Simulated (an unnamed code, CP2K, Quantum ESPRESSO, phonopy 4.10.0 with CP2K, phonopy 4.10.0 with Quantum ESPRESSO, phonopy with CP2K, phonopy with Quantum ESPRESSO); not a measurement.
# ScBr3 (Pm-3m): what a setting does to phonons from forces

Which setting is enough for the force constants of ScBr3 (Pm-3m)?

Program: Quantum ESPRESSO 7.5. Level of theory: DFT LDA, scalar-relativistic, plane waves, JTH PAW pseudopotentials (first level). Results are calculated unless marked as measured.

Most raw output is cut from this account.

The structure was built from a prototype and need not be the compound's stable phase.

### 1. The starting structure

The structure is cubic, space group Pm-3m (No. 221). Conventional cell: a = 5.248 Å, b = 5.248 Å, c = 5.248 Å, α = 90.00°, β = 90.00°, γ = 90.00°. Nearest to Sc lie 6 Br at 2.62 Å. Br has 2 Sc at 2.62 Å nearest. Farther neighbours and most contacts between anions are not listed.

### 2. A first look

A cheap run with smearing and empty bands tells whether the crystal has a gap, which sets the smearing width and the k meshes later on.

This step: DFT LDA, scalar-relativistic, plane waves, PAW; PAW set soft_1 (unnamed code).

Input file input.yaml:

```yaml
crystal:
  lattice:
    - [5.2477, 0.0, 0.0]
    - [0.0, 5.2477, 0.0]
    - [0.0, 0.0, 5.2477]
  atoms:
    - { symbol: Sc, position: [0.0, 0.0, 0.0] }
    - { symbol: Br, position: [0.5, 0.0, 0.0] }
    - { symbol: Br, position: [0.0, 0.5, 0.0] }
    - { symbol: Br, position: [0.0, 0.0, 0.5] }
kpoints:
  mp_grid: { grid: [4, 4, 4] }
hamiltonian:
  xc: lda
  pseudopotentials: { kind: paw, paw: { folder: soft_1 }, xc_functional: pbe }
scf:
  occupations: { method: gaussian, width: 0.1 }
output:
  forces: true
  stress: true
  eigenvalues: true
```

On the command line:

```sh
> dft run input.yaml --threads 2 --pin off --max-ram 5120MiB --backend cpu --events-out ev --progress --plain --runs-dir out
```

It took 1.2 s on 2 threads of Arm Neoverse V1, shared host; peak memory 0.34 GiB.

Worked out from the results:

```
pressure          : -1.834 GPa
gap on the k-mesh : 1.789 eV
volume per atom   : 36.13 Å³
```

A gap of 1.8 eV opens on this mesh, so the crystal is taken as an insulator; the start stands at -1.8 GPa.

### 3. Relaxing the cell, Quantum ESPRESSO LDA

A level has its own equilibrium cell, which is sought here; levels that aren't relaxed below take the first one's cell. Plane waves with JTH PAW potentials: the basis doesn't move with the atoms and converges with the cutoff.

This step: DFT LDA, scalar-relativistic, plane waves, JTH PAW pseudopotentials (Quantum ESPRESSO 7.5).

Input file relax.py:

```python
import os
import numpy as np
from ase.io import read, write
from ase.calculators.espresso import Espresso, EspressoProfile
from ase.constraints import FixSymmetry
from ase.optimize import BFGS
from ase.filters import FrechetCellFilter

def calculator(label):
    return Espresso(profile=EspressoProfile(command='mpirun -n 2 pw.x -nk 2', pseudo_dir=os.path.abspath('pseudo')), directory=label,
                    pseudopotentials={'Sc': 'Sc.upf', 'Br': 'Br.upf'}, kpts=(4, 4, 4),
                    input_data=dict(ecutwfc=54.0, ecutrho=270.0, occupations='smearing', smearing='gaussian', degauss=0.002, conv_thr=1e-10,
                                    mixing_beta=0.7, electron_maxstep=200, tprnfor=True, tstress=True))

atoms = read('POSCAR')
atoms.set_constraint(FixSymmetry(atoms, symprec=1e-3))
atoms.calc = calculator('relax')
opt = BFGS(FrechetCellFilter(atoms), trajectory='relax.traj')
if not opt.run(fmax=0.002, steps=80):
    raise RuntimeError('relaxation not converged')
print('cell', atoms.cell.cellpar().round(4), 'volume per atom', round(atoms.get_volume() / len(atoms), 4))
```

Input file POSCAR:

```
Sc Br
 1.0000000000000000
     5.2477000000000000    0.0000000000000000    0.0000000000000000
     0.0000000000000000    5.2477000000000000    0.0000000000000000
     0.0000000000000000    0.0000000000000000    5.2477000000000000
 Sc  Br 
   1   3
Direct
  0.0000000000000000  0.0000000000000000  0.0000000000000000
  0.5000000000000000  0.0000000000000000  0.0000000000000000
  0.0000000000000000  0.5000000000000000  0.0000000000000000
  0.0000000000000000  0.0000000000000000  0.5000000000000000
```

On the command line:

```sh
> python relax.py
```

The steps of the relaxation:

```tsv
step	energy less that of the first step (eV)	volume (Å³)
1	0.0000	144.51
2	-0.0068	143.88
3	-0.0409	137.07
4	-0.0411	137.52
```

```tsv
conventional cell, symmetrised	before	after	change
a (Å)	5.248	5.162	-1.6 %
b (Å)	5.248	5.162	-1.6 %
c (Å)	5.248	5.162	-1.6 %
volume (Å³/atom)	36.13	34.38	-4.8 %
```

Final coordinates:

```
Sc Br
1.0
     5.16167    0.00000    0.00000
     0.00000    5.16167    0.00000
     0.00000    0.00000    5.16167
Sc Br
1 3
Direct
  0.00000 0.00000 0.00000
  0.50000 0.00000 0.00000
  0.00000 0.50000 0.00000
  0.00000 0.00000 0.50000
```

Worked out from the results:

* volume per atom: 34.38 Å³

The cutoff is raised for this step, since the stress converges more slowly than the forces and a low one would shrink the cell.

### 4. Forces on displaced atoms, Quantum ESPRESSO LDA (own cell)

At the zone centre all cells move alike, so single atoms of the unit cell are moved, by 0.02 Å along the few directions that symmetry leaves unlike. A plane-wave run of another program serves as the yardstick of the series.

Input file forces.py:

```python
import os
import numpy as np
from ase.io import read, write
from ase.calculators.espresso import Espresso, EspressoProfile
from glob import glob

def calculator(label):
    return Espresso(profile=EspressoProfile(command='mpirun -n 2 pw.x -nk 2', pseudo_dir=os.path.abspath('pseudo')), directory=label,
                    pseudopotentials={'Sc': 'Sc.upf', 'Br': 'Br.upf'}, kpts=(4, 4, 4),
                    input_data=dict(ecutwfc=40.0, ecutrho=200.0, occupations='smearing', smearing='gaussian', degauss=0.002, conv_thr=1e-10,
                                    mixing_beta=0.7, electron_maxstep=200, tprnfor=True, tstress=False))

forces = []
for name in sorted(glob('POSCAR-*')):
    atoms = read(name, format='vasp')
    atoms.calc = calculator(name.replace('POSCAR', 'disp'))
    forces.append(atoms.get_forces())
    print(name, 'energy', round(atoms.get_potential_energy(), 6), 'eV  largest force', round(float(abs(forces[-1]).max()), 5), 'eV/A', flush=True)
np.save('forces.npy', np.array(forces))
```

Input file POSCAR:

```
Sc Br
 1.0000000000000000
     5.1616729000000001    0.0000000000000000    0.0000000000000000
     0.0000000000000000    5.1616729000000001    0.0000000000000000
     0.0000000000000000    0.0000000000000000    5.1616729000000001
 Sc  Br 
   1   3
Direct
  0.0000000000000000  0.0000000000000000  0.0000000000000000
  0.5000000000000000  0.0000000000000000  0.0000000000000000
  0.0000000000000000  0.5000000000000000  0.0000000000000000
  0.0000000000000000  0.0000000000000000  0.5000000000000000
```

Input file displace.py:

```python
import phonopy
from phonopy.interface.calculator import read_crystal_structure, write_supercells_with_displacements

cell, info = read_crystal_structure('POSCAR', interface_mode='vasp')
ph = phonopy.Phonopy(cell, supercell_matrix=[1, 1, 1], primitive_matrix='P')
ph.generate_displacements(distance=0.02)
write_supercells_with_displacements('vasp', ph.supercell, ph.supercells_with_displacements)
ph.save('phonopy_disp.yaml')
print(len(ph.supercells_with_displacements), 'displaced supercells of', len(ph.supercell), 'atoms')
```

On the command line:

```sh
> python displace.py
> python forces.py
```

The largest force components lie between 0.072 and 0.093 eV/Å. The forces are taken at 40 Ry, well under the cutoff of the relaxation, so they carry a larger basis error.

### 5. From forces to phonons, Quantum ESPRESSO LDA (own cell)

Forces over shifts give the constants, symmetry fills in the rest, and the drift of the forces is removed so that the acoustic modes vanish at Γ.

Input file phonons.py:

```python
import numpy as np
import phonopy

ph = phonopy.load('phonopy_disp.yaml', produce_fc=False, is_nac=False)
f = np.load('forces.npy')
ph.forces = f - f.mean(axis=1, keepdims=True)
ph.produce_force_constants()
ph.symmetrize_force_constants()
ph.run_qpoints([[0, 0, 0]])
print('THz', np.round(ph.qpoints.frequencies[0], 3))
ph.set_irreps([0, 0, 0], degeneracy_tolerance=0.05)
ph.show_irreps()
```

On the command line:

```sh
> python phonons.py
```

Worked out from the results:

- highest optical zone-centre mode (no LO-TO term): 192.5 cm⁻¹
- lowest optical zone-centre mode: 41.81 cm⁻¹

No LO-TO term; unit eigenvectors of the mass-weighted matrix. The modes at Γ (shares of kinetic energy by element, %):

```tsv
mode	frequency (cm⁻¹)	symmetry	Sc %	Br %
1	0.0	T1u	16	84
2	0.0	T1u	16	84
3	0.0	T1u	16	84
4	41.8	T2u	0	100
5	41.8	T2u	0	100
6	41.8	T2u	0	100
7	50.8	T1u	49	51
8	50.8	T1u	49	51
9	50.8	T1u	49	51
10	192.5	T1u	35	65
11	192.5	T1u	35	65
12	192.5	T1u	35	65
```

Displacements in mode 4 (41.8 cm⁻¹), the largest set to 1:
```
Sc1  0.00  0.00  0.00
Br2  0.00  0.19 -1.00
Br3 -0.04  0.00  1.00
Br4  0.04 -0.19  0.00
```

Displacements in mode 7 (50.8 cm⁻¹), the largest set to 1:
```
Sc1 -0.05 -0.06  1.00
Br2 -0.02  0.03 -0.47
Br3  0.03 -0.02 -0.47
Br4  0.03  0.03  0.38
```

The lowest optical mode at Γ lies at 42 cm⁻¹.

### 6. Displaced cells, shift 0.02 Å

A small shift can drown in the noise of the forces and a large one picks up anharmonic terms, so the shift is scanned. Gaussian orbitals (DZVP-MOLOPT-SR-GTH) carry the states and a plane-wave grid the density; both limit the forces.

This step: DFT LDA, Gaussian and plane waves, DZVP-MOLOPT-SR-GTH basis, GTH pseudopotentials (CP2K 2026.2).

Input file forces.py:

```python
import os
import numpy as np
from ase.io import read, write
from ase.units import Rydberg
from ase.calculators.cp2k import CP2K
from glob import glob

INP = '''&FORCE_EVAL
 &DFT
  &XC
   &XC_FUNCTIONAL PADE
   &END
  &END
  &MGRID
   REL_CUTOFF 60
  &END
  &QS
   EPS_DEFAULT 1E-12
  &END
  &KPOINTS
   SCHEME MONKHORST-PACK 6 6 6
   GAMMA_CENTERED T
  &END
  &SCF
   EPS_SCF 2E-8
   SCF_GUESS ATOMIC
   ADDED_MOS 8
   &DIAGONALIZATION
   &END
   &MIXING
    METHOD BROYDEN_MIXING
    ALPHA 0.2
    NBUFFER 10
   &END
   &SMEAR
    METHOD FERMI_DIRAC
    ELECTRONIC_TEMPERATURE 300
   &END
  &END
 &END
&END'''

def calculator(label):
    return CP2K(command='mpirun -n 2 cp2k.psmp -s', label=label, xc=None, basis_set='DZVP-MOLOPT-SR-GTH', basis_set_file='BASIS_MOLOPT',
                potential_file='GTH_POTENTIALS', pseudo_potential='GTH-PADE', cutoff=800 * Rydberg, max_scf=200,
                stress_tensor=False, print_level='MEDIUM', inp=INP)

forces = []
for name in sorted(glob('POSCAR-*')):
    atoms = read(name, format='vasp')
    atoms.calc = calculator(name.replace('POSCAR', 'disp'))
    forces.append(atoms.get_forces())
    print(name, 'energy', round(atoms.get_potential_energy(), 6), 'eV  largest force', round(float(abs(forces[-1]).max()), 5), 'eV/A', flush=True)
    atoms.calc.close()
np.save('forces.npy', np.array(forces))
```

POSCAR is that of step 4.

displace.py is that of step 4.

On the command line:

```sh
> python displace.py
> python forces.py
```

The largest force components lie between 0.073 and 0.097 eV/Å.

### 7. Force constants by phonopy, shift 0.02 Å

phonons.py is that of step 5.

On the command line:

```sh
> python phonons.py
```

The highest optical mode goes from 192 cm⁻¹ in the first run to 196 cm⁻¹ in the same cell.

### 8. The two compared: Quantum ESPRESSO LDA JTH PAW 40 (own cell) and CP2K LDA DZVP-MOLOPT-SR-GTH 800, shift 0.02 A

Both runs label their modes, so like is set beside like.

Worked out from the results:

| Item | Value |
| --- | --- |
| root-mean-square difference | 11.25 cm⁻¹ |
| largest difference | 17.47 cm⁻¹ |

Optical modes, paired by symmetry label. Frequencies side by side, by row:

```tsv
q (reciprocal lattice)	mode	Quantum ESPRESSO LDA JTH PAW 40 (own cell) (cm⁻¹)	CP2K LDA DZVP-MOLOPT-SR-GTH 800, shift 0.02 A (cm⁻¹)
0 0 0	4	41.81	49.68
0 0 0	5	41.81	49.68
0 0 0	6	41.81	49.68
0 0 0	7	50.79	68.26
0 0 0	8	50.79	68.26
0 0 0	9	50.79	68.26
0 0 0	10	192.5	196
0 0 0	11	192.5	196
0 0 0	12	192.5	196
```

The largest difference on the solved modes is 17.5 cm⁻¹, 9.1 % of the first level's highest frequency, on a mode that goes from 51 to 68 cm⁻¹.

### 9. Displaced cells, shift 0.001 Å

forces.py is that of step 6.

POSCAR is that of step 6.

Edit displace.py of step 6 so:

```diff
@@ -5,3 +5,3 @@
 ph = phonopy.Phonopy(cell, supercell_matrix=[1, 1, 1], primitive_matrix='P')
-ph.generate_displacements(distance=0.02)
+ph.generate_displacements(distance=0.001)
 write_supercells_with_displacements('vasp', ph.supercell, ph.supercells_with_displacements)
```

On the command line:

```sh
> python displace.py
> python forces.py
```

The largest force components lie between 0.0036 and 0.0048 eV/Å; forces this small want a tight SCF.

### 10. Force constants by phonopy, shift 0.001 Å

phonons.py is that of step 7.

On the command line:

```sh
> python phonons.py
```

The highest optical mode goes from 192 cm⁻¹ in the first run to 196 cm⁻¹ in the same cell.

### 11. The two compared: Quantum ESPRESSO LDA JTH PAW 40 (own cell) and CP2K LDA DZVP-MOLOPT-SR-GTH 800, shift 0.001 A

Numbers from this step:

- root-mean-square difference: 11.17 cm⁻¹
- largest difference: 17.33 cm⁻¹

Optical modes, paired by symmetry label. Frequencies side by side, by row:

```tsv
q (reciprocal lattice)	mode	Quantum ESPRESSO LDA JTH PAW 40 (own cell) (cm⁻¹)	CP2K LDA DZVP-MOLOPT-SR-GTH 800, shift 0.001 A (cm⁻¹)
0 0 0	4	41.81	49.71
0 0 0	5	41.81	49.71
0 0 0	6	41.81	49.71
0 0 0	7	50.79	68.12
0 0 0	8	50.79	68.12
0 0 0	9	50.79	68.12
0 0 0	10	192.5	195.8
0 0 0	11	192.5	195.8
0 0 0	12	192.5	195.8
```

The largest difference on the solved modes is 17.3 cm⁻¹, 9.0 % of the first level's highest frequency, on a mode that goes from 51 to 68 cm⁻¹.

### 12. Forces on displaced atoms, shift 0.005 Å

forces.py is that of step 9.

POSCAR is that of step 9.

Edit displace.py of step 9 so:

```diff
@@ -5,3 +5,3 @@
 ph = phonopy.Phonopy(cell, supercell_matrix=[1, 1, 1], primitive_matrix='P')
-ph.generate_displacements(distance=0.001)
+ph.generate_displacements(distance=0.005)
 write_supercells_with_displacements('vasp', ph.supercell, ph.supercells_with_displacements)
```

On the command line:

```sh
> python displace.py
> python forces.py
```

Hardware: 2 MPI ranks.

The largest force components lie between 0.018 and 0.024 eV/Å.

### 13. Force constants by phonopy, shift 0.005 Å

phonons.py is that of step 10.

On the command line:

```sh
> python phonons.py
```

The highest optical mode goes from 192 cm⁻¹ in the first run to 196 cm⁻¹ in the same cell.

### 14. The two compared: Quantum ESPRESSO LDA JTH PAW 40 (own cell) and CP2K LDA DZVP-MOLOPT-SR-GTH 800, shift 0.005 A

Numbers from this step:

- largest difference: 17.34 cm⁻¹

Optical modes, paired by symmetry label. Frequencies side by side, by row:

```tsv
q (reciprocal lattice)	mode	Quantum ESPRESSO LDA JTH PAW 40 (own cell) (cm⁻¹)	CP2K LDA DZVP-MOLOPT-SR-GTH 800, shift 0.005 A (cm⁻¹)
0 0 0	4	41.81	49.71
0 0 0	5	41.81	49.71
0 0 0	6	41.81	49.71
0 0 0	7	50.79	68.13
0 0 0	8	50.79	68.13
0 0 0	9	50.79	68.13
0 0 0	10	192.5	195.9
0 0 0	11	192.5	195.9
0 0 0	12	192.5	195.9
```

The largest difference on the solved modes is 17.3 cm⁻¹, 9.0 % of the first level's highest frequency, on a mode that goes from 51 to 68 cm⁻¹.

### 15. Displaced cells, shift 0.05 Å

forces.py is that of step 12.

POSCAR is that of step 12.

Edit displace.py of step 12 so:

```diff
@@ -5,3 +5,3 @@
 ph = phonopy.Phonopy(cell, supercell_matrix=[1, 1, 1], primitive_matrix='P')
-ph.generate_displacements(distance=0.005)
+ph.generate_displacements(distance=0.05)
 write_supercells_with_displacements('vasp', ph.supercell, ph.supercells_with_displacements)
```

On the command line:

```sh
> python displace.py
> python forces.py
```

The largest force components lie between 0.19 and 0.24 eV/Å.

### 16. Force constants by phonopy, shift 0.05 Å

phonons.py is that of step 13.

On the command line:

```sh
> python phonons.py
```

The highest optical mode goes from 192 cm⁻¹ in the first run to 197 cm⁻¹ in the same cell.

### 17. The two compared: Quantum ESPRESSO LDA JTH PAW 40 (own cell) and CP2K LDA DZVP-MOLOPT-SR-GTH 800, shift 0.05 A

Worked out from the results:

| Property | Result |
| --- | --- |
| root-mean-square difference | 11.77 cm⁻¹ |
| largest difference | 18.3 cm⁻¹ |

Optical modes, paired by symmetry label. Frequencies side by side, by row:

```tsv
q (reciprocal lattice)	mode	Quantum ESPRESSO LDA JTH PAW 40 (own cell) (cm⁻¹)	CP2K LDA DZVP-MOLOPT-SR-GTH 800, shift 0.05 A (cm⁻¹)
0 0 0	4	41.81	49.54
0 0 0	5	41.81	49.54
0 0 0	6	41.81	49.54
0 0 0	7	50.79	69.09
0 0 0	8	50.79	69.09
0 0 0	9	50.79	69.09
0 0 0	10	192.5	197.1
0 0 0	11	192.5	197.1
0 0 0	12	192.5	197.1
```

The largest difference on the solved modes is 18.3 cm⁻¹, 9.5 % of the first level's highest frequency, on a mode that goes from 51 to 69 cm⁻¹.

### 18. Forces on displaced atoms, shift 0.1 Å

forces.py is that of step 15.

POSCAR is that of step 15.

Edit displace.py of step 15 so:

```diff
@@ -5,3 +5,3 @@
 ph = phonopy.Phonopy(cell, supercell_matrix=[1, 1, 1], primitive_matrix='P')
-ph.generate_displacements(distance=0.05)
+ph.generate_displacements(distance=0.1)
 write_supercells_with_displacements('vasp', ph.supercell, ph.supercells_with_displacements)
```

On the command line:

```sh
> python displace.py
> python forces.py
```

The largest force components lie between 0.40 and 0.49 eV/Å.

### 19. Force constants by phonopy, shift 0.1 Å

phonons.py is that of step 16.

On the command line:

```sh
> python phonons.py
```

The highest optical mode goes from 192 cm⁻¹ in the first run to 201 cm⁻¹ in the same cell.

### 20. The two compared: Quantum ESPRESSO LDA JTH PAW 40 (own cell) and CP2K LDA DZVP-MOLOPT-SR-GTH 800, shift 0.1 A

Worked out from the results:

```
root-mean-square difference : 13.78 cm⁻¹
largest difference          : 21.13 cm⁻¹
```

Optical modes, paired by symmetry label. Frequencies side by side, by row:

```tsv
q (reciprocal lattice)	mode	Quantum ESPRESSO LDA JTH PAW 40 (own cell) (cm⁻¹)	CP2K LDA DZVP-MOLOPT-SR-GTH 800, shift 0.1 A (cm⁻¹)
0 0 0	4	41.81	49.04
0 0 0	5	41.81	49.04
0 0 0	6	41.81	49.04
0 0 0	7	50.79	71.92
0 0 0	8	50.79	71.92
0 0 0	9	50.79	71.92
0 0 0	10	192.5	200.9
0 0 0	11	192.5	200.9
0 0 0	12	192.5	200.9
```

The largest difference on the solved modes is 21.1 cm⁻¹, 11 % of the first level's highest frequency, on a mode that goes from 51 to 72 cm⁻¹.

[end of part 1 of 2]

[Host names and launcher messages were left out of these logs when they were recorded.]

[Logs are printed without paths, hosts, clocks, repeated set-up lines and the standing remarks that a program may print on its own settings, such as how far it seeks lower states.]

[Hosts, paths, dates, database ids (printed as entryN), source tags and the programs' standing remarks are cut or masked in the printed files.]
